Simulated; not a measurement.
# Glassy CaAl2SiO6 (130 atoms) under strain, part 3 of 4

Aim: relax glassy CaAl2SiO6 (130 atoms), then change its volume and shape to read moduli from the stress.

Kohn-Sham DFT, PBE, PAW (set soft_2), plane waves.

The cell: 26 Al, 13 Ca, 78 O and 13 Si. The quench rate of 20 K/ps is orders of magnitude faster than experiment. The starting topology of bonds comes from the classical model. The Brillouin zone is sampled at Γ only.

So far. Step 6 (Volume +3 %): The relaxation converged after 18 steps, 0.405 eV below its start, with a largest force component of 0.017 eV/Å. Step 6 (Volume +3 %): Volume +3 %: the energy stands 0.261 eV above that of the reference, at a pressure of -1.60 GPa.

## 7. Volume -6 %

The relaxed cell is scaled to another volume.

input.yaml reads:

```yaml
crystal:
  lattice:
    - [11.62111, -0.01168, -0.22455]
    - [-0.01168, 11.71299, 0.15337]
    - [-0.22455, 0.15337, 11.85934]
  atoms:
    [... the 130 atom lines of step 4 ...]
kpoints:
  mp_grid: { grid: [1, 1, 1] }
hamiltonian:
  xc: pbe
scf:
  occupations: { method: fixed }
output:
  forces: true
  eigenvalues: true
  stress: true
relax:
  f_tol: 0.05
  max_steps: 70
```

Started as:

```console
$ dft run input.yaml --threads 4 --pin off --max-ram 8192MiB --backend cpu --events-out ev --progress --plain --runs-dir out
```

Numbers of over 12 decimals in the logs are rounded to 6 here.

Log:

```text
[...]
Crystal: 130 atoms, lattice volume = 1613.404 Å³
Basis set: ecut = 420 eV, 31579 PW (Γ), exchange–correlation on 160×160×160 points (8 copies of the dense FFT grid, shifted against one another)
Bands: 494, of which v1, the nominal top of the filled ones, is band 364 counted from 1 (363 counted from 0)
Symmetry: 1 space group operations
[...]
k-points: 1
[...]
SCF iter   1: F=—  HF=-90299.631277 eV  |F-HF|=—  |Δ(HF+E_count)|=         —  Δρ=2.10e-3  dr2=8.98e-2  ethr=1.77e-3  ⟨swp⟩=5.0  Hψ=1790  notcnv=0  defer=127
[...]
SCF iter   5: F=—  HF=-90299.636924 eV  |F-HF|=—  |Δ(HF+E_count)|=   6.16e-5  Δρ=9.01e-5  dr2=1.25e-4  ethr=6.37e-8  ⟨swp⟩=2.0  Hψ=742  notcnv=0  defer=128
SCF iter   6: F=-90299.636938 eV  HF=-90299.636944 eV  |F-HF|=6.04e-6  |Δ(HF+E_count)|=   2.05e-5  Δρ=4.00e-5  dr2=2.31e-5  ethr=8.59e-9  ⟨swp⟩=18.0  Hψ=3689  notcnv=0
SCF 1 converged in 6 iterations: F = -90299.636938 eV  dr2 = 2.31e-5
[...]
relax step   1: F+E_penalty+E_count = -90299.63693822 eV  Δ(F+E_penalty+E_count) = +0.000e0 eV  max|allowed force component| = 1.109e0 eV/Å  Δτ_max = 0.0000 Å  (6 SCF iters, dr2 threshold 6.25e-5 eV, accepted)
[...]
relax step   2: F+E_penalty+E_count = -90300.48236268 eV  Δ(F+E_penalty+E_count) = -8.454e-1 eV  max|allowed force component| = 5.833e-1 eV/Å  Δτ_max = 0.0665 Å  (6 SCF iters, dr2 threshold 7.68e-5 eV, accepted)
[...]
relax step   3: F+E_penalty+E_count = -90300.98590754 eV  Δ(F+E_penalty+E_count) = -5.035e-1 eV  max|allowed force component| = 2.548e-1 eV/Å  Δτ_max = 0.0969 Å  (7 SCF iters, dr2 threshold 2.13e-5 eV, accepted)
relax step   4: F+E_penalty+E_count = -90301.12326941 eV  Δ(F+E_penalty+E_count) = -1.374e-1 eV  max|allowed force component| = 4.547e-1 eV/Å  Δτ_max = 0.2000 Å  (7 SCF iters, dr2 threshold 1.24e-5 eV, accepted)
relax step   5: F+E_penalty+E_count = -90301.18394317 eV  Δ(F+E_penalty+E_count) = -6.067e-2 eV  max|allowed force component| = 2.401e-1 eV/Å  Δτ_max = 0.0863 Å  (6 SCF iters, dr2 threshold 3.95e-5 eV, accepted)
relax step   6: F+E_penalty+E_count = -90301.24684621 eV  Δ(F+E_penalty+E_count) = -6.290e-2 eV  max|allowed force component| = 1.505e-1 eV/Å  Δτ_max = 0.2000 Å  (7 SCF iters, dr2 threshold 1.61e-5 eV, accepted)
relax step   7: F+E_penalty+E_count = -90301.30128004 eV  Δ(F+E_penalty+E_count) = -5.443e-2 eV  max|allowed force component| = 1.292e-1 eV/Å  Δτ_max = 0.2000 Å  (7 SCF iters, dr2 threshold 6.32e-6 eV, accepted)
relax step   8: F+E_penalty+E_count = -90301.30996880 eV  Δ(F+E_penalty+E_count) = -8.689e-3 eV  max|allowed force component| = 1.949e-1 eV/Å  Δτ_max = 0.0979 Å  (7 SCF iters, dr2 threshold 6.56e-6 eV, accepted)
relax step   9: F+E_penalty+E_count = -90301.25682718 eV  Δ(F+E_penalty+E_count) = +5.314e-2 eV  max|allowed force component| = 2.745e-1 eV/Å  Δτ_max = 0.2000 Å  (7 SCF iters, dr2 threshold 2.80e-5 eV, rejected (line search))
relax step  10: F+E_penalty+E_count = -90301.32760451 eV  Δ(F+E_penalty+E_count) = -1.764e-2 eV  max|allowed force component| = 6.545e-2 eV/Å  Δτ_max = 0.0769 Å  (9 SCF iters, accepted)
relax step  11: F+E_penalty+E_count = -90301.33243510 eV  Δ(F+E_penalty+E_count) = -4.831e-3 eV  max|allowed force component| = 5.984e-2 eV/Å  Δτ_max = 0.1000 Å  (9 SCF iters, accepted)
relax step  12: F+E_penalty+E_count = -90301.33392282 eV  Δ(F+E_penalty+E_count) = -1.488e-3 eV  max|allowed force component| = 5.722e-2 eV/Å  Δτ_max = 0.0187 Å  (7 SCF iters, accepted)
relax step  13: F+E_penalty+E_count = -90301.31797264 eV  Δ(F+E_penalty+E_count) = +1.595e-2 eV  max|allowed force component| = 1.251e-1 eV/Å  Δτ_max = 0.2000 Å  (7 SCF iters, dr2 threshold 2.74e-6 eV, rejected (line search))
[...]
relax step  14: F+E_penalty+E_count = -90301.33807591 eV  Δ(F+E_penalty+E_count) = -4.153e-3 eV  max|allowed force component| = 3.603e-2 eV/Å  Δτ_max = 0.0525 Å  (9 SCF iters, accepted)
SCF converged after 9 iterations
Free energy (F): -90301.338076 eV
[...]
Internal energy: -90301.338076 eV  (E = F + TS)
E sigma→0 (E₀):  -90301.338076 eV
Fermi energy:    5.001030 eV
[...]
Σ components = -90301.338076   (vs F -90301.338076, Δ=0.00e0)
--- Forces (eV/Å), atoms counted from 1 ---
  atom   1  Al    -0.00393123    -0.00370932     0.00671233
  atom   2  Al    -0.00916153    -0.01610575    -0.00381096
  atom   3  Al    -0.00127794    -0.00793865    -0.01620283
  atom   4  Al     0.00206472    -0.00002937    -0.00552323
[...]
atom 130  Si    -0.01092043     0.01761811     0.01218729
  max |Σ_I F_I| component: 1.84e-4 eV/Å
--- Stress (GPa, compression-positive) ---
        4.332174      -0.456596       0.410710
       -0.456603       4.698168       0.006069
        0.410711       0.006066       4.783470
  P = ⅓ Tr σ = 4.6046 GPa (46.046 kbar)
--- Band table (eV) ---
[...]
--- Relaxed structure (14 steps of the walk, 12 accepted, 0 SCFs on fresh bases) ---
  F+E_penalty+E_count = -90301.33807591 eV   max|allowed force component| = 3.603e-2 eV/Å
  atoms:
    - { symbol: Al, position: [0.780657, 0.445949, 0.080221] }
    - { symbol: Al, position: [0.431349, 0.853661, 0.483653] }
    - { symbol: Al, position: [0.347514, 0.893004, 0.109207] }
    - { symbol: Al, position: [0.239697, 0.117124, 0.252063] }
[...]
- { symbol: Si, position: [0.827530, 0.305062, 0.881540] }
```

It took 5.4 min on 4 threads of Arm Neoverse V2, shared host; peak memory 2.4 GiB; 21 min of CPU time.

The relaxation converged after 14 steps, 1.70 eV below its start, with a largest force component of 0.036 eV/Å.

Volume -6 %: the energy stands 1.41 eV above that of the reference, at a pressure of 4.60 GPa.

## 8. Volume +6 %

The relaxed cell is scaled to another volume.

Input and log are left out; they have the form of those shown for this kind of step.

The job ended after 4.4 min (4 threads of Arm Neoverse V2, shared host; peak memory 2.7 GiB).

The relaxation converged after 10 steps, 1.49 eV below its start, with a largest force component of 0.033 eV/Å.

Volume +6 %: the energy stands 1.05 eV above that of the reference, at a pressure of -3.25 GPa.

## 9. Volume -10 %

The relaxed cell is scaled to another volume.

Input and log are left out; they have the form of those shown for this kind of step.

It took 5.5 min on 4 threads of Arm Neoverse V2, shared host; peak memory 2.3 GiB.

The relaxation converged after 15 steps, 5.38 eV below its start, with a largest force component of 0.043 eV/Å.

Volume -10 %: the energy stands 3.94 eV above that of the reference, at a pressure of 7.76 GPa.

## 10. Stretched by 1 % along x

The relaxed cell is strained along x alone, which gives the stiffness along x and its coupling to y and z.

input.yaml, the sections that differ from step 7:

```yaml
crystal:
  lattice:
    - [11.98192, -0.01192, -0.22923]
    - [-0.01204, 11.95708, 0.15657]
    - [-0.23152, 0.15657, 12.10648]
  atoms:
    [... the 130 atom lines of step 4 ...]
# kpoints, hamiltonian, scf, output, relax: as in step 7
```

Log:

```text
[...]
Crystal: 130 atoms, lattice volume = 1733.551 Å³
Basis set: ecut = 420 eV, 33833 PW (Γ), exchange–correlation on 162×160×162 points (8 copies of the dense FFT grid, shifted against one another)
Bands: 494, of which v1, the nominal top of the filled ones, is band 364 counted from 1 (363 counted from 0)
Symmetry: 1 space group operations
[...]
k-points: 1
[...]
SCF iter   1: F=—  HF=-90302.575397 eV  |F-HF|=—  |Δ(HF+E_count)|=         —  Δρ=1.89e-3  dr2=7.86e-2  ethr=1.77e-3  ⟨swp⟩=5.0  Hψ=1758  notcnv=0  defer=127
[...]
SCF iter   6: F=-90302.592785 eV  HF=-90302.592793 eV  |F-HF|=8.36e-6  |Δ(HF+E_count)|=   2.07e-5  Δρ=4.08e-5  dr2=2.59e-5  ethr=8.59e-9  ⟨swp⟩=19.0  Hψ=3551  notcnv=0
SCF 1 converged in 6 iterations: F = -90302.592785 eV  dr2 = 2.59e-5
[...]
relax step   1: F+E_penalty+E_count = -90302.59278495 eV  Δ(F+E_penalty+E_count) = +0.000e0 eV  max|allowed force component| = 4.327e-1 eV/Å  Δτ_max = 0.0000 Å  (6 SCF iters, dr2 threshold 6.25e-5 eV, accepted)
[...]
relax step   2: F+E_penalty+E_count = -90302.63778104 eV  Δ(F+E_penalty+E_count) = -4.500e-2 eV  max|allowed force component| = 2.616e-1 eV/Å  Δτ_max = 0.0250 Å  (5 SCF iters, dr2 threshold 1.17e-5 eV, accepted)
[...]
relax step   3: F+E_penalty+E_count = -90302.66409347 eV  Δ(F+E_penalty+E_count) = -2.631e-2 eV  max|allowed force component| = 8.978e-2 eV/Å  Δτ_max = 0.0278 Å  (7 SCF iters, dr2 threshold 4.28e-6 eV, accepted)
relax step   4: F+E_penalty+E_count = -90302.62689853 eV  Δ(F+E_penalty+E_count) = +3.719e-2 eV  max|allowed force component| = 3.624e-1 eV/Å  Δτ_max = 0.1037 Å  (9 SCF iters, rejected (line search))
[...]
relax step   5: F+E_penalty+E_count = -90302.67525107 eV  Δ(F+E_penalty+E_count) = -1.116e-2 eV  max|allowed force component| = 4.862e-2 eV/Å  Δτ_max = 0.0394 Å  (9 SCF iters, accepted)
SCF converged after 9 iterations
Free energy (F): -90302.675251 eV
[...]
Internal energy: -90302.675251 eV  (E = F + TS)
E sigma→0 (E₀):  -90302.675251 eV
Fermi energy:    4.345187 eV
[...]
--- Forces (eV/Å), atoms counted from 1 ---
  atom   1  Al    -0.01390621     0.00660882    -0.00036348
  atom   2  Al    -0.02517407    -0.00602323     0.01975788
  atom   3  Al    -0.00190474    -0.02040910    -0.00158064
  atom   4  Al    -0.00058450     0.01454305     0.02007913
  atom   5  Al     0.01222144    -0.01090000    -0.00063876
  atom   6  Al     0.00126722    -0.01369715    -0.01565965
  atom   7  Al    -0.00400552    -0.00102031    -0.00063436
  atom   8  Al    -0.00354671     0.00531803     0.00282134
  atom   9  Al    -0.01524714     0.00147972    -0.00761989
  atom  10  Al    -0.00801763    -0.01646237    -0.00757050
  atom  11  Al     0.00615332     0.00221905    -0.00373134
  atom  12  Al     0.01660696     0.00749523    -0.01291037
  atom  13  Al     0.01550429    -0.00868042     0.01308056
  atom  14  Al     0.00924157     0.00763937     0.00507228
[...]
atom 129  Si    -0.00073499     0.00627706    -0.01016521
  atom 130  Si    -0.02507018     0.01194254     0.01361495
  max |Σ_I F_I| component: 2.21e-4 eV/Å
--- Stress (GPa, compression-positive) ---
       -1.165673       0.087080      -0.084456
        0.087076      -0.479683       0.074859
       -0.084456       0.074859      -0.382275
  P = ⅓ Tr σ = -0.6759 GPa (-6.759 kbar)
--- Band table (eV) ---
[...]
--- Relaxed structure (5 steps of the walk, 4 accepted, 0 SCFs on fresh bases) ---
  F+E_penalty+E_count = -90302.67525107 eV   max|allowed force component| = 4.862e-2 eV/Å
  atoms:
    - { symbol: Al, position: [0.773067, 0.445851, 0.079109] }
    - { symbol: Al, position: [0.441883, 0.851223, 0.482550] }
    - { symbol: Al, position: [0.340813, 0.896291, 0.115720] }
    - { symbol: Al, position: [0.235390, 0.117952, 0.258370] }
[...]
- { symbol: Si, position: [0.820206, 0.303053, 0.883027] }
```

Wall time 2.2 min (4 threads); peak memory 2.5 GiB; 8.4 min of CPU time.

The relaxation converged after 5 steps, 0.0825 eV below its start, with a largest force component of 0.049 eV/Å.

Stretched by 1 % along x: the energy stands 0.0680 eV above that of the reference, at a pressure of -0.676 GPa.

## 11. Compressed by 1 % along x

The relaxed cell is strained along x alone, which gives the stiffness along x and its coupling to y and z.

input.yaml, the sections that differ from step 10:

```yaml
crystal:
  lattice:
    - [11.74466, -0.01192, -0.22923]
    - [-0.0118, 11.95708, 0.15657]
    - [-0.22694, 0.15657, 12.10648]
  atoms:
    [... the 130 atom lines of step 4 ...]
# kpoints, hamiltonian, scf, output, relax: as in step 10
```

Log:

```text
[...]
Crystal: 130 atoms, lattice volume = 1699.224 Å³
Basis set: ecut = 420 eV, 33179 PW (Γ), exchange–correlation on 160×160×162 points (8 copies of the dense FFT grid, shifted against one another)
Bands: 494, of which v1, the nominal top of the filled ones, is band 364 counted from 1 (363 counted from 0)
Symmetry: 1 space group operations
[...]
k-points: 1
[...]
SCF iter   1: F=—  HF=-90302.574373 eV  |F-HF|=—  |Δ(HF+E_count)|=         —  Δρ=1.94e-3  dr2=8.00e-2  ethr=1.77e-3  ⟨swp⟩=5.0  Hψ=1753  notcnv=0  defer=127
[...]
SCF iter   6: F=-90302.593261 eV  HF=-90302.593270 eV  |F-HF|=8.42e-6  |Δ(HF+E_count)|=   1.95e-5  Δρ=4.12e-5  dr2=2.56e-5  ethr=8.59e-9  ⟨swp⟩=18.0  Hψ=3695  notcnv=0
SCF 1 converged in 6 iterations: F = -90302.593261 eV  dr2 = 2.56e-5
[...]
relax step   1: F+E_penalty+E_count = -90302.59326118 eV  Δ(F+E_penalty+E_count) = +0.000e0 eV  max|allowed force component| = 4.746e-1 eV/Å  Δτ_max = 0.0000 Å  (6 SCF iters, dr2 threshold 6.25e-5 eV, accepted)
[...]
relax step   2: F+E_penalty+E_count = -90302.64055117 eV  Δ(F+E_penalty+E_count) = -4.729e-2 eV  max|allowed force component| = 2.793e-1 eV/Å  Δτ_max = 0.0197 Å  (5 SCF iters, dr2 threshold 1.41e-5 eV, accepted)
[...]
relax step   3: F+E_penalty+E_count = -90302.66717232 eV  Δ(F+E_penalty+E_count) = -2.662e-2 eV  max|allowed force component| = 9.902e-2 eV/Å  Δτ_max = 0.0238 Å  (6 SCF iters, dr2 threshold 4.88e-6 eV, accepted)
relax step   4: F+E_penalty+E_count = -90302.60161702 eV  Δ(F+E_penalty+E_count) = +6.556e-2 eV  max|allowed force component| = 3.110e-1 eV/Å  Δτ_max = 0.1596 Å  (10 SCF iters, rejected (line search))
relax step   5: F+E_penalty+E_count = -90302.67543885 eV  Δ(F+E_penalty+E_count) = -8.267e-3 eV  max|allowed force component| = 8.034e-2 eV/Å  Δτ_max = 0.0373 Å  (9 SCF iters, accepted)
relax step   6: F+E_penalty+E_count = -90302.65414071 eV  Δ(F+E_penalty+E_count) = +2.130e-2 eV  max|allowed force component| = 1.789e-1 eV/Å  Δτ_max = 0.0736 Å  (9 SCF iters, rejected (line search))
[...]
relax step   7: F+E_penalty+E_count = -90302.67768260 eV  Δ(F+E_penalty+E_count) = -2.244e-3 eV  max|allowed force component| = 4.900e-2 eV/Å  Δτ_max = 0.0182 Å  (9 SCF iters, accepted)
SCF converged after 9 iterations
Free energy (F): -90302.677683 eV
[...]
Internal energy: -90302.677683 eV  (E = F + TS)
E sigma→0 (E₀):  -90302.677683 eV
Fermi energy:    4.528773 eV
[...]
--- Forces (eV/Å), atoms counted from 1 ---
  atom   1  Al     0.00195885     0.01046035    -0.00994335
  atom   2  Al    -0.00047208     0.00415740    -0.00054521
  atom   3  Al    -0.00307712     0.00160491     0.00229668
  atom   4  Al     0.00591020    -0.00030635    -0.00232843
  atom   5  Al     0.00382107    -0.00375594    -0.00270488
  atom   6  Al     0.00908475    -0.00844935     0.01218733
  atom   7  Al    -0.00790607     0.00031198    -0.00064364
  atom   8  Al     0.00361220    -0.00076678    -0.00549081
  atom   9  Al    -0.00604262     0.02279435    -0.00943162
  atom  10  Al     0.00482061    -0.00307406     0.01840406
  atom  11  Al     0.00897435     0.00344693     0.00116469
  atom  12  Al     0.00391819     0.00075084     0.00456050
  atom  13  Al    -0.01124380     0.00430637    -0.00070069
  atom  14  Al     0.00107480    -0.00064647    -0.00267298
[...]
atom 129  Si    -0.00753093     0.02173251     0.00621000
  atom 130  Si    -0.00931794    -0.00449209     0.00763151
  max |Σ_I F_I| component: 1.71e-4 eV/Å
--- Stress (GPa, compression-positive) ---
        1.198747      -0.089086       0.032704
       -0.089092       0.471613      -0.030973
        0.032704      -0.030973       0.468478
  P = ⅓ Tr σ = 0.7129 GPa (7.129 kbar)
--- Band table (eV) ---
[...]
--- Relaxed structure (7 steps of the walk, 5 accepted, 0 SCFs on fresh bases) ---
  F+E_penalty+E_count = -90302.67768260 eV   max|allowed force component| = 4.900e-2 eV/Å
  atoms:
    - { symbol: Al, position: [0.775062, 0.446929, 0.080510] }
    - { symbol: Al, position: [0.440700, 0.851206, 0.487335] }
    - { symbol: Al, position: [0.343059, 0.895362, 0.113484] }
    - { symbol: Al, position: [0.236958, 0.117456, 0.255949] }
[...]
- { symbol: Si, position: [0.819564, 0.303375, 0.884133] }
```

Run time: 3 min. Hardware: 4 threads; peak memory 2.4 GiB; 11 min of CPU time.

The relaxation converged after 7 steps, 0.0844 eV below its start, with a largest force component of 0.049 eV/Å.

Compressed by 1 % along x: the energy stands 0.0656 eV above that of the reference, at a pressure of 0.713 GPa.

[end of part 3 of 4]

[Logs are printed without paths, hosts, clocks, repeated set-up lines and the standing remarks that a program may print on its own settings, such as how far it seeks lower states.]

[Hosts, paths, dates, database ids (printed as entryN), source tags and the programs' standing remarks are cut or masked in the printed files.]
